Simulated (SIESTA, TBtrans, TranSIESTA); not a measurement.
# 9 atomic layers of GaP(001), P-terminated, between Fe(100) leads: electron transport, part 4 of 4

How much does the conductance of 9 atomic layers of GaP(001), P-terminated, between Fe(100) leads change when one lead's moments are turned? The current runs along the third cell vector; the first and last atoms are layers of the leads.

SIESTA 5.4.2, TranSIESTA 5.4.2 and TBtrans 5.4.2; LDA, numerical atomic orbitals (SZP), PseudoDojo norm-conserving files converted to PSML; Green functions with half-infinite leads (the session's first sound run).

So far, conductance (G₀): step 4 (T(E) at 0 V, case parallel) 0.0620.

**6. The junction at zero bias, case antiparallel**

This step: LDA, numerical atomic orbitals (SZP), PseudoDojo norm-conserving files converted to PSML; open system by non-equilibrium Green functions (TranSIESTA 5.4.2).

System of this step: 9 atomic layers of GaP(001), P-terminated, between Fe(100) leads, antiparallel. The cell holds 43 atoms: 34 Fe, 5 P and 4 Ga. Cell: a = 4.002 Å, b = 4.002 Å, c = 36.286 Å, α = 90.0°, β = 90.0°, γ = 90.0°. Regions: left electrode layer, 12 atoms (12 Fe); scattering region, 19 atoms (10 Fe, 5 P and 4 Ga); right electrode layer, 12 atoms (12 Fe). The structure's axis is c.

Changed here: antiparallel.

Input file DEV.fdf:

```
SystemLabel DEV
NumberOfAtoms 43
NumberOfSpecies 3
%block ChemicalSpeciesLabel
  1 26 Fe
  2 15 P
  3 31 Ga
%endblock ChemicalSpeciesLabel
LatticeConstant 1.0 Ang
%block LatticeVectors
  4.002224 0.000000 0.000000
  0.000000 4.002224 0.000000
  0.000000 0.000000 36.285825
%endblock LatticeVectors
AtomicCoordinatesFormat Ang
%block AtomicCoordinatesAndAtomicSpecies
  0.000000 0.000000 0.707500 1
  2.001112 2.001112 0.707500 1
  2.001112 0.000000 2.122500 1
  0.000000 2.001112 2.122500 1
  0.000000 0.000000 3.537500 1
  2.001112 2.001112 3.537500 1
  2.001112 0.000000 4.952500 1
  0.000000 2.001112 4.952500 1
  0.000000 0.000000 6.367500 1
  2.001112 2.001112 6.367500 1
  2.001112 0.000000 7.782500 1
  0.000000 2.001112 7.782500 1
  0.000000 0.000000 9.197500 1
  2.001112 2.001112 9.197500 1
  2.001112 0.000000 10.612500 1
  0.000000 2.001112 10.612500 1
  0.000000 0.000000 12.060412 2
  2.001112 0.000000 13.404162 3
  2.001112 2.001112 14.747912 2
  0.000000 2.001112 16.091662 3
  0.000000 0.000000 17.435412 2
  2.001112 0.000000 18.779162 3
  2.001112 2.001112 20.122912 2
  0.000000 2.001112 21.466662 3
  0.000000 0.000000 22.810412 2
  2.001112 0.000000 24.258325 1
  0.000000 2.001112 24.258325 1
  0.000000 0.000000 25.673325 1
  2.001112 2.001112 25.673325 1
  2.001112 0.000000 27.088325 1
  0.000000 2.001112 27.088325 1
  0.000000 0.000000 28.503325 1
  2.001112 2.001112 28.503325 1
  2.001112 0.000000 29.918325 1
  0.000000 2.001112 29.918325 1
  0.000000 0.000000 31.333325 1
  2.001112 2.001112 31.333325 1
  2.001112 0.000000 32.748325 1
  0.000000 2.001112 32.748325 1
  0.000000 0.000000 34.163325 1
  2.001112 2.001112 34.163325 1
  2.001112 0.000000 35.578325 1
  0.000000 2.001112 35.578325 1
%endblock AtomicCoordinatesAndAtomicSpecies
%block DM.InitSpin
  1 2.50
  2 2.50
  3 2.50
  4 2.50
  5 2.50
  6 2.50
  7 2.50
  8 2.50
  9 2.50
  10 2.50
  11 2.50
  12 2.50
  13 2.50
  14 2.50
  15 2.50
  16 2.50
  26 -2.50
  27 -2.50
  28 -2.50
  29 -2.50
  30 -2.50
  31 -2.50
  32 -2.50
  33 -2.50
  34 -2.50
  35 -2.50
  36 -2.50
  37 -2.50
  38 -2.50
  39 -2.50
  40 -2.50
  41 -2.50
  42 -2.50
  43 -2.50
%endblock DM.InitSpin
XC.Functional LDA
XC.Authors PW92
PAO.BasisSize SZP
PAO.EnergyShift 0.01 Ry
PAO.SplitNorm 0.15
Mesh.Cutoff 300 Ry
ElectronicTemperature 300 K
Spin polarized
MaxSCFIterations 200
SCF.MustConverge true
SCF.DM.Tolerance 0.002
SCF.H.Tolerance 0.03 eV
TS.SCF.DM.Tolerance 0.0001
TS.SCF.H.Tolerance 2.205e-04 Ry
SCF.Mixer.Method Pulay
SCF.Mixer.Weight 0.05
SCF.Mixer.History 10
WriteMullikenPop 1
%block kgrid.MonkhorstPack
  6 0 0 0.0
  0 6 0 0.0
  0 0 2 0.0
%endblock kgrid.MonkhorstPack
%block TS.Elecs
  Left
  Right
%endblock TS.Elecs
%block TS.Elec.Left
  HS ELEC.TSHS
  DM-init bulk
  chemical-potential Left
  semi-inf-direction -A3
  electrode-position 1
  bulk true
  Eta 0.0001 eV
  Out-of-core true
  tbt.Out-of-core false
%endblock TS.Elec.Left
%block TS.Elec.Right
  HS ELECR.TSHS
  DM-init bulk
  chemical-potential Right
  semi-inf-direction +A3
  electrode-position end -1
  bulk true
  Eta 0.0001 eV
  Out-of-core true
  tbt.Out-of-core false
%endblock TS.Elec.Right
%block TS.ChemPots
  Left
  Right
%endblock TS.ChemPots
%block TS.ChemPot.Left
  mu V/2
  contour.eq
    begin
      C-Left
      T-Left
    end
%endblock TS.ChemPot.Left
%block TS.Contour.C-Left
  part circle
  from -110.0 eV + V/2 to -10 kT + V/2
  points 40
  method g-legendre
%endblock TS.Contour.C-Left
%block TS.Contour.T-Left
  part tail
  from prev to inf
  points 10
  method g-fermi
%endblock TS.Contour.T-Left
%block TS.ChemPot.Right
  mu -V/2
  contour.eq
    begin
      C-Right
      T-Right
    end
%endblock TS.ChemPot.Right
%block TS.Contour.C-Right
  part circle
  from -110.0 eV - V/2 to -10 kT - V/2
  points 40
  method g-legendre
%endblock TS.Contour.C-Right
%block TS.Contour.T-Right
  part tail
  from prev to inf
  points 10
  method g-fermi
%endblock TS.Contour.T-Right
TS.Elecs.Neglect.Principal true
TS.Contours.Eq.Pole 2.5 eV
%block TS.Contours.nEq
  neq
%endblock TS.Contours.nEq
%block TS.Contour.nEq.neq
  part line
  from -|V|/2 - 5 kT to |V|/2 + 5 kT
  delta 0.02 eV
  method mid-rule
%endblock TS.Contour.nEq.neq
Diag.ParallelOverK true
SaveElectrostaticPotential true
DM.UseSaveDM true
SolutionMethod transiesta
TS.Voltage 0 eV
TS.SCF.dQ.Converge false
TS.Contours.nEq.Eta 0.005 eV
```

Run with:

```bash
$ OMP_NUM_THREADS=1 mpirun -n 4 siesta DEV.fdf > antiparallel.scf0.out
```

Log:

```text
[...]
initatomlists: Number of atoms, orbitals, and projectors:     43   543   774
siesta: k-grid: Number of k-points = 46
ts: Voltage                                         =    0.0000 Volts
Attempting to read DM, EDM from TSDE file... Failed...
Attempting to read DM from file... Failed...
InitMesh: MESH = 48 x 48 x 384 = 884736
[...]
iscf     Eharris(eV)        E_KS(eV)     FreeEng(eV)     dDmax    Ef(eV) dHmax(eV)
[...]
ts-scf:   26  -157993.387936  -157993.385550  -157993.385550  0.000144 -4.306216  0.002268
ts-q:   236.030   191.067     0.987   191.067     0.954  0.385E-01 -0.418E+01
ts-scf:   27  -157993.385547  -157993.385544  -157993.385544  0.000085 -4.306216  0.004652
ts-q:   236.030   191.067     0.987   191.067     0.954  0.385E-01 -0.418E+01
ts-scf:   28  -157993.388743  -157993.387147  -157993.387147  0.000180 -4.306216  0.002047
ts-q:   236.030   191.067     0.987   191.067     0.954  0.385E-01 -0.419E+01
ts-scf:   29  -157993.382566  -157993.384856  -157993.384856  0.000051 -4.306216  0.003476
[...]
Total charge                  [Q]  :    308.42571    312.61270    621.03840
Excess charge                [dQ]  :  3.84007E-02
siesta:         Total = -125074.146712
siesta:         Fermi =      -4.306216
Job completed
```

Run time: 41 min. Hardware: 4 MPI ranks of Intel Xeon Platinum 8259CL at 2.50GHz (Skylake/Cascade Lake), shared host; peak memory 1.6 GiB.

This step gave:

- orbitals: 543
- excess charge of the open region: 0.0384 e

Mulliken moment by element, in μB:

```csv
element,atoms,mean,spread (r.m.s.),least,largest
Fe,34,-0.12,2.12,-2.24,2.24
P,5,0.00,0.05,-0.08,0.08
Ga,4,0.00,0.02,-0.03,0.03
```

The atoms farthest from the mean of their element:

| atom | x, y, z (Å) | Mulliken moment (μB) |
| --- | --- | --- |
| Fe16 | 0.00, 2.00, 10.61 | 2.24 |
| Fe15 | 2.00, 0.00, 10.61 | 2.20 |
| Fe13 | 0.00, 0.00, 9.20 | 2.18 |
| Fe12 | 0.00, 2.00, 7.78 | 2.11 |
| Fe11 | 2.00, 0.00, 7.78 | 2.11 |
| Fe1 | 0.00, 0.00, 0.71 | 2.11 |
| Fe2 | 2.00, 2.00, 0.71 | 2.11 |
| Fe3 | 2.00, 0.00, 2.12 | 2.11 |

The open region is not held to a fixed charge; it ends 0.038 electron over neutrality, which can shift levels. The largest force on an atom between the electrode layers and over 3 Å from them is 2.8 eV/Å, so this geometry lies well off its minimum at this level.

**7. T(E) at 0 V, case antiparallel**

This step: LDA, numerical atomic orbitals (SZP), PseudoDojo norm-conserving files converted to PSML; open system by non-equilibrium Green functions (TBtrans 5.4.2).

Input file TBT.fdf:

```
TS.Voltage 0 eV
%block TBT.k
  12 0 0 0.0
  0 12 0 0.0
  0 0 1 0.0
%endblock TBT.k
%block TBT.Contour.line
  from -1.02 eV to 1.02 eV
  delta 0.04 eV
  method mid-rule
%endblock TBT.Contour.line
TBT.T.Bulk true
TBT.DOS.Gf true
TBT.T.Eig 0
TBT.Elecs.Eta 0.0001 eV
%include DEV.fdf
```

Run with:

```bash
$ OMP_NUM_THREADS=1 mpirun -n 4 tbtrans TBT.fdf > antiparallel.tbt0.out
```

Log:

```text
[set-up: chosen lines alone; mixer, timer, moment and ruler lines and repeats of a warning are left out throughout]
                           *  WELCOME TO TBtrans  *
reinit: Reading from file TBT.fdf
reinit: System Label: DEV
tbt: Number of transport k-points = 74
tbt: Electronic temperature (reference)             =  300.0000 K
tbt: No applied bias
tbt:           >> Electrodes <<
tbt: >> Left
tbt:   Chemical shift                               =    0.000000 eV
tbt:   Electronic temperature                       =  300.000000 K
[...]
Right principal cell is perfect!
Region (19): [A]-device
  [ 13 -- 31 ]
  [ 1 -- 12 ]
  [ 13 -- 18 ]
  [ 32 -- 43 ]
  [ 24 -- 31 ]
Region (3): [TRI] device region
tbt: [memory] sum of electrode and sparse: 14.098 MB
tbt: Estimated file size of DEV.TBT_UP.nc: 7.870 MB
[...]
Currents (ensure entire Fermi function window):
Left -> Right, V [V] / I [A]:  0.00000     V /  0.00000     A
Left -> Right, V [V] / P [W]:  0.00000     V /  0.00000     W
[...]
tbt: Estimated file size of DEV.TBT_DN.nc: 7.870 MB
[...]
Currents (ensure entire Fermi function window):
Left -> Right, V [V] / I [A]:  0.00000     V /  0.00000     A
Left -> Right, V [V] / P [W]:  0.00000     V /  0.00000     W
```

Run time: 19 min. Hardware: 4 MPI ranks; peak memory 0.31 GiB.

Numbers from this step:

```yaml
transmission_of_spin_up: 0.06867
transmission_of_spin_down: 0.06866
conductance: 0.06668 G₀
conductance_per_area: 3.23e13 S/m²
```

Each spin. Table of transmission by energy, zero at the Fermi level:

```csv
energy (eV),up,down
-1.000,0.0145,0.0144
-0.920,0.0173,0.0178
-0.880,0.0179,0.0179
-0.800,0.0165,0.0165
-0.720,0.0175,0.0184
-0.640,0.0223,0.0225
-0.600,0.0229,0.0229
-0.520,0.0242,0.0241
-0.440,0.0246,0.0247
-0.360,0.0301,0.0301
-0.320,0.0275,0.0276
-0.240,0.0264,0.0266
-0.160,0.0382,0.0376
-0.120,0.0867,0.0904
-0.040,0.0651,0.0653
0.000,0.0687,0.0687
0.040,0.0656,0.0654
0.080,0.0774,0.0763
0.120,0.0654,0.0650
0.160,0.0469,0.0583
0.240,0.0448,0.0449
0.280,0.0612,0.0633
0.320,0.0266,0.0267
0.360,0.0235,0.0241
0.440,0.0192,0.0190
0.480,0.0342,0.0342
0.520,0.0273,0.0272
0.600,0.0191,0.0190
0.640,0.0181,0.0180
0.720,0.0303,0.0296
0.800,0.0813,0.0797
0.880,0.0846,0.0848
0.920,0.0845,0.0850
1.000,0.102,0.102
```

The conductance is 0.0667 G0, 7.5 % over that of the case parallel. Per area that is a resistance of 0.0310 Ω µm².

**8. Magnetoresistance**

This step: magnetoresistance from the two alignments (SIESTA post-processed).

The two alignments give the magnetoresistance, (G parallel − G antiparallel) / G antiparallel.

This step gave:

```yaml
conductance_parallel: 0.06205 G₀
conductance_antiparallel: 0.06668 G₀
magnetoresistance: -6.943 %
```

**9. Results**

```
conductance, parallel     : 0.0620 G₀
conductance, antiparallel : 0.0667 G₀
magnetoresistance         : -6.94 %
```

In words: Turning one lead's moments takes the conductance from 0.0620 to 0.0667 G0, a magnetoresistance of (0.06205 − 0.06668) / 0.06668 = -6.94 %. In the case parallel the junction passes 2.2 % of what the lead's channels allow. Its spin polarisation (up − down)/(up + down) at the Fermi level is -9.3 %, and it runs from -20 to -1.3 % within 0.08 eV. The geometry stands as built, unrelaxed; at zero bias the first case bears forces up to 2.8 eV/Å on atoms away from the electrode layers. In the case antiparallel T(E), summed over spins, doesn't run one way near the Fermi level; it lies from 0.11 to 0.15 within 0.08 eV. The transverse mesh and the energy step were not refined, so the conductance is not shown to be converged. TranSIESTA warns that the electrodes have fewer than the 20 k-points along the current that it recommends. The barrier is strained to the lead's lattice, with one termination and registry; semilocal functionals give it too small a gap. Moments are collinear throughout. Of the session's 8 records, 1 is not shown: repeated electrode runs and relaxations, cycles of the same form as earlier ones, some side tests of settings, or summaries that rest on unsound runs.

[Logs are printed without paths, hosts, clocks, repeated set-up lines and the standing remarks that a program may print on its own settings, such as how far it seeks lower states.]

[Hosts, paths, dates, database ids (printed as entryN), source tags and the programs' standing remarks are cut or masked in the printed files.]

[The hand estimate by Mott's formula is printed only where it lies within 25 % of the full integral.]
